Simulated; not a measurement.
# Pd(111) / 4.5 Å / 3 layers Au(111) / 4.5 Å / Pd(111) under bias, part 2 of 2

How does Pd(111) / 4.5 Å / 3 layers Au(111) / 4.5 Å / Pd(111) conduct as the bias rises, and where does the voltage fall?

unnamed code; plane-wave DFT, PBE, PAW files; density and current solved under bias between two reservoirs (Landauer), atoms on ideal sites; PAW set soft_1.

So far. Step 2 (With a voltage probe of 25 meV): The biased cycles converged, and the potential of a lead differs from one period to the next by at most 28 meV, within some hundredths of an eV as wanted.

## 3. Coherent transport alone

The probe is taken away, which leaves coherent transport: elastic scattering and the film's resonances stay, the loss of phase and energy in the film goes, and states bound in the film are filled by rule, by the side they lie on.

input.yaml

```yaml
crystal:
  lattice:
    - [2.7505039575, 0.0, 0.0]
    - [-1.3752519787, 2.3820063004, 0.0]
    - [0.0, 0.0, 73.0920432173]
  atoms:
    - { symbol: Pd, position: [0.0, 0.0, 0.0957696583] }
    - { symbol: Pd, position: [0.3333333333, 0.6666666667, 0.1264949873] }
    - { symbol: Pd, position: [0.6666666667, 0.3333333333, 0.1572203163] }
    - { symbol: Pd, position: [0.0, 0.0, 0.1879456453] }
    - { symbol: Pd, position: [0.3333333333, 0.6666666667, 0.2186709744] }
    - { symbol: Pd, position: [0.6666666667, 0.3333333333, 0.2493963034] }
    - { symbol: Pd, position: [0.0, 0.0, 0.2801216324] }
    - { symbol: Pd, position: [0.3333333333, 0.6666666667, 0.3108469614] }
    - { symbol: Pd, position: [0.6666666667, 0.3333333333, 0.3415722905] }
    - { symbol: Pd, position: [0.0, 0.0, 0.3722976195] }
    - { symbol: Pd, position: [0.3333333333, 0.6666666667, 0.4030229485] }
    - { symbol: Au, position: [0.6666666667, 0.3333333333, 0.4645891574] }
    - { symbol: Au, position: [0.0, 0.0, 0.5] }
    - { symbol: Au, position: [0.3333333333, 0.6666666667, 0.5354108426] }
    - { symbol: Pd, position: [0.0, 0.0, 0.5969770515] }
    - { symbol: Pd, position: [0.3333333333, 0.6666666667, 0.6277023805] }
    - { symbol: Pd, position: [0.6666666667, 0.3333333333, 0.6584277095] }
    - { symbol: Pd, position: [0.0, 0.0, 0.6891530386] }
    - { symbol: Pd, position: [0.3333333333, 0.6666666667, 0.7198783676] }
    - { symbol: Pd, position: [0.6666666667, 0.3333333333, 0.7506036966] }
    - { symbol: Pd, position: [0.0, 0.0, 0.7813290256] }
    - { symbol: Pd, position: [0.3333333333, 0.6666666667, 0.8120543547] }
    - { symbol: Pd, position: [0.6666666667, 0.3333333333, 0.8427796837] }
    - { symbol: Pd, position: [0.0, 0.0, 0.8735050127] }
    - { symbol: Pd, position: [0.3333333333, 0.6666666667, 0.9042303417] }
kpoints:
  mp_grid: { grid: [8, 8, 1] }
hamiltonian:
  xc: pbe
  pseudopotentials: { kind: paw, paw: { folder: soft_1 } }
scf:
  occupations: { method: fermi_dirac, width: 0.1 }
  max_iter: 80
output:
  current_voltage:
    leads: [[4, 5], [18, 19]]
    bias: [0.5]
    kmesh: [16, 16]
    de: 0.036
    electrode_ends: [10, 14]
  write_potential: true
  write_density: true
  volumetric_format: npy
```

The run is started by

```
$ dft run input.yaml --threads 4 --pin off --max-ram 15360MiB --backend cpu --events-out ev --progress --plain --runs-dir out
```

Numbers of over 12 decimals in the logs are rounded to 6 here.

Log:

```text
[...]
Crystal: 25 atoms, lattice volume = 478.878 Å³
Basis set: ecut = 420 eV, 9371 PW (Γ)
Bands: 272, of which v1, the nominal top of the filled ones, is band 227 counted from 1 (226 counted from 0)
Symmetry: 6 space group operations
[...]
k-points: 10 of 64 (time reversal used)
[...]
SCF iter   1: F=—  HF=-192877.785765 eV  |F-HF|=—  |Δ(HF+E_count)|=         —  Δρ=1.39e-1  dr2=5.12e2  ethr=3.10e-3  ⟨swp⟩=5.6  Hψ=9657  notcnv=0  defer=106
[...]
SCF iter  15: F=-192855.200759 eV  HF=-192855.200759 eV  |F-HF|=4.17e-8  |Δ(HF+E_count)|=   7.45e-9  Δρ=1.45e-6  dr2=4.30e-8  ethr=2.21e-11  ⟨swp⟩=13.3  Hψ=11201  notcnv=0
SCF 1 converged in 15 iterations: F = -192855.200759 eV  dr2 = 4.30e-8
[...]
bias +0 V, iteration  1: dr2 2.44e-1 eV, mean Fermi level 14.4420 eV
bias +0 V, iteration  2: dr2 6.15e-3 eV, mean Fermi level 14.4388 eV
bias +0 V, iteration  3: dr2 3.19e-3 eV, mean Fermi level 14.4432 eV
bias +0 V, iteration  4: dr2 3.43e-4 eV, mean Fermi level 14.4413 eV
bias +0 V, iteration  5: dr2 4.77e-5 eV, mean Fermi level 14.4416 eV
bias +0 V, iteration  6: dr2 9.35e-6 eV, mean Fermi level 14.4417 eV
bias +0 V, iteration  7: dr2 1.37e-6 eV, mean Fermi level 14.4417 eV
bias +0 V, iteration  8: dr2 2.01e-7 eV, mean Fermi level 14.4416 eV
bias +0 V, iteration  9: dr2 3.07e-8 eV, mean Fermi level 14.4416 eV
bias +0.5 V, iteration  1: dr2 3.12e3 eV, mean Fermi level 14.4859 eV
bias +0.5 V, iteration  2: dr2 6.33e2 eV, mean Fermi level 14.4155 eV
bias +0.5 V, iteration  3: dr2 3.40e1 eV, mean Fermi level 14.4549 eV
bias +0.5 V, iteration  4: dr2 3.26e0 eV, mean Fermi level 14.4255 eV
bias +0.5 V, iteration  5: dr2 1.00e-1 eV, mean Fermi level 14.4218 eV
bias +0.5 V, iteration  6: dr2 4.77e-3 eV, mean Fermi level 14.4243 eV
bias +0.5 V, iteration  7: dr2 8.68e-4 eV, mean Fermi level 14.4236 eV
bias +0.5 V, iteration  8: dr2 1.37e-4 eV, mean Fermi level 14.4240 eV
bias +0.5 V, iteration  9: dr2 4.65e-5 eV, mean Fermi level 14.4238 eV
bias +0.5 V, iteration 10: dr2 1.04e-5 eV, mean Fermi level 14.4237 eV
bias +0.5 V, iteration 11: dr2 1.89e-6 eV, mean Fermi level 14.4237 eV
bias +0.5 V, iteration 12: dr2 3.83e-7 eV, mean Fermi level 14.4237 eV
bias +0.5 V, iteration 13: dr2 1.37e-7 eV, mean Fermi level 14.4237 eV
bias +0.5 V, iteration 14: dr2 1.85e-8 eV, mean Fermi level 14.4237 eV
transmission: 144 of 1440 steps passed
transmission: 288 of 1440 steps passed
[...]
transmission: 1440 of 1440 steps passed
[...]
SCF converged after 15 iterations
Free energy (F): -192855.200759 eV
[...]
Internal energy: -192853.804362 eV  (E = F + TS)
E sigma→0 (E₀):  -192854.502561 eV
Entropy (-TS):   -1.396397 eV (-55.856 meV/atom)
Fermi energy:    14.438432 eV
[...]
--- Band table (eV; the first three rows and the last of 10) ---
  k-point 0: bands = [... 223 lower, 13.4677, 13.5839, 13.6926, 13.6926, 13.6926, 13.6926, 13.8204, 13.9341, ... 41 higher]
  k-point 1: bands = [... 223 lower, 13.3618, 13.4886, 13.5071, 13.5071, 13.5326, 13.7145, 13.7145, 13.7905, ... 41 higher]
  k-point 2: bands = [... 223 lower, 13.6433, 13.6433, 13.6972, 13.7668, 13.7668, 13.9016, 13.9476, 13.9758, ... 41 higher]
  k-point 9: bands = [... 223 lower, 14.3912, 14.3912, 17.5877, 17.6043, 18.8284, 18.8434, 19.2581, 19.2581, ... 41 higher]
--- Current–voltage curve ---
[...]
electrodes : end at 29.46 and 43.63 Å
  density    : 304 bands, filled at a thermal energy of 1.000e-1 eV; current at 300 K
[...]
At 0 V the conductance is 2.9499e-6 S, 4.5025e13 S/m².
  At 0.5 V, more electrons lie in bound states, which couple to no lead and are filled by their side, than have moved since 0 V: before a thin film that holds them the field can be low. See output.current_voltage.electrode_ends.
```

Wall time 3.3 min (4 threads of Intel Xeon 6975P-C (Granite Rapids), shared host); peak memory 3.5 GiB; 12 min of CPU time.

Numbers from this step:

```yaml
conductance_at_0_v: 4.50e13 S/m²
conductance_at_0_v_per_cell: 0.03807 G₀
current_at_0p5_v: 1.72e-6 A
voltage_drop_at_0p5_v: 0.4962 V
i_v_at_the_lowest_positive_bias_per_cell: 0.04441 G₀
```

Cell area 6.552 Å². Table of current through one cell, I by bias:

| bias (V) | current through one cell, I (μA) |
| --- | --- |
| 0.000 | 0 |
| 0.500 | 1.72 |

Curves for up to five of the biases; the window between the two Fermi levels is ±V/2. Transmission per spin, zone mean against energy, zero at the mean Fermi level; read off at these points:

| energy (eV) | 0 V | 0.5 V |
| --- | --- | --- |
| -0.540 | - | 0.0453 |
| -0.504 | - | 0.0385 |
| -0.432 | - | 0.0215 |
| -0.396 | - | 0.0285 |
| -0.324 | - | 0.0961 |
| -0.288 | 0.0471 | 0.103 |
| -0.216 | 0.0578 | 0.0622 |
| -0.180 | 0.103 | 0.0530 |
| -0.144 | 0.0526 | 0.0431 |
| -0.072 | 0.0796 | 0.0531 |
| -0.036 | 0.0416 | 0.0494 |
| 0.000 | 0.0331 | 0.0398 |
| 0.036 | 0.0310 | 0.0369 |
| 0.072 | 0.0290 | 0.0363 |
| 0.144 | 0.0258 | 0.0315 |
| 0.180 | 0.0253 | 0.0300 |
| 0.216 | 0.0280 | 0.0280 |
| 0.288 | 0.0485 | 0.0255 |
| 0.324 | - | 0.0259 |
| 0.396 | - | 0.0576 |
| 0.432 | - | 0.0526 |
| 0.504 | - | 0.0540 |
| 0.540 | - | 0.0426 |

The open channels of the leads at 0 V, zone mean by energy, zero at the Fermi level:

| energy (eV) | channels left | channels right |
| --- | --- | --- |
| -0.288 | 1.95 | 1.95 |
| -0.252 | 1.95 | 1.95 |
| -0.216 | 1.97 | 1.97 |
| -0.180 | 1.92 | 1.92 |
| -0.144 | 1.83 | 1.83 |
| -0.108 | 1.78 | 1.78 |
| -0.072 | 1.59 | 1.59 |
| -0.036 | 1.41 | 1.41 |
| 0.000 | 1.18 | 1.18 |
| 0.036 | 1.11 | 1.11 |
| 0.072 | 0.988 | 0.988 |
| 0.108 | 0.965 | 0.965 |
| 0.144 | 1.01 | 1.01 |
| 0.180 | 0.777 | 0.777 |
| 0.216 | 0.754 | 0.754 |
| 0.252 | 0.602 | 0.602 |
| 0.288 | 0.496 | 0.496 |

Hartree potential energy less that at 0 V, planar mean, 0.5 V against z:

z (Å), Hartree potential energy less that at 0 V, planar mean, 0.5 V (eV) and a bar from the least value:
```
      0.0     -0.021 ###############
      2.5      0.094 ######################
      5.0      0.205 ############################
      7.5      0.231 ##############################
     10.0      0.232 ##############################
     12.5      0.231 ##############################
     15.0      0.231 ##############################
     17.5      0.230 ##############################
     20.0      0.230 ##############################
     22.5      0.231 ##############################
     25.0      0.231 ##############################
     27.5      0.231 ##############################
     30.0      0.229 ##############################
     32.5      0.126 ########################
     35.0      0.132 ########################
     37.5      0.131 ########################
     40.0      0.102 ######################
     42.5     -0.248 #
     45.0     -0.263 
     47.5     -0.267 
     50.0     -0.267 
     52.5     -0.267 
     55.0     -0.267 
     57.5     -0.267 
     60.0     -0.267 
     62.5     -0.267 
     65.0     -0.268 
     67.5     -0.260 
     70.0     -0.163 ######
     72.5     -0.048 #############
```

The conductance at 0 V is 4.5e13 S/m², 3.0 % under the 4.6e13 S/m² of the last finished run.

## 4. Outcome

```json
{
  "conductance at 0 V, with the probe": "4.6e13 S/m²",
  "current density at 0.5 V, with the probe": "2.37e13 A/m²",
  "voltage drop at 0.5 V, with the probe": "0.495 V"
}
```

What this shows: With the voltage probe the junction passes 2.4e13 A/m² at 0.5 V and has a conductance of 4.6e13 S/m² at 0 V. With 0.039 G0 per surface cell the junction is in the tunnelling regime. 99.1 % of the bias falls between the cuts in the two leads at 0.5 V, the rest at the reservoirs. On every other k-point the current with the probe differs by up to 58 % (at 0.5 V), so these currents give the order of magnitude alone. On every other k-point the current without the probe differs by up to 71 % (at 0.5 V), so these currents give the order of magnitude alone. With the voltage probe the current at 0.5 V is 0.904 times that of coherent transport alone, a difference no larger than the currents' own change on the half mesh. Spin-orbit coupling is left out, which matters for Au. Au(111) is compressed by 4.6 % in plane to fit Pd(111), at its own atomic volume.

[Logs are printed without paths, hosts, clocks, repeated set-up lines and the standing remarks that a program may print on its own settings, such as how far it seeks lower states.]

[Hosts, paths, dates, database ids (printed as entryN), source tags and the programs' standing remarks are cut or masked in the printed files.]
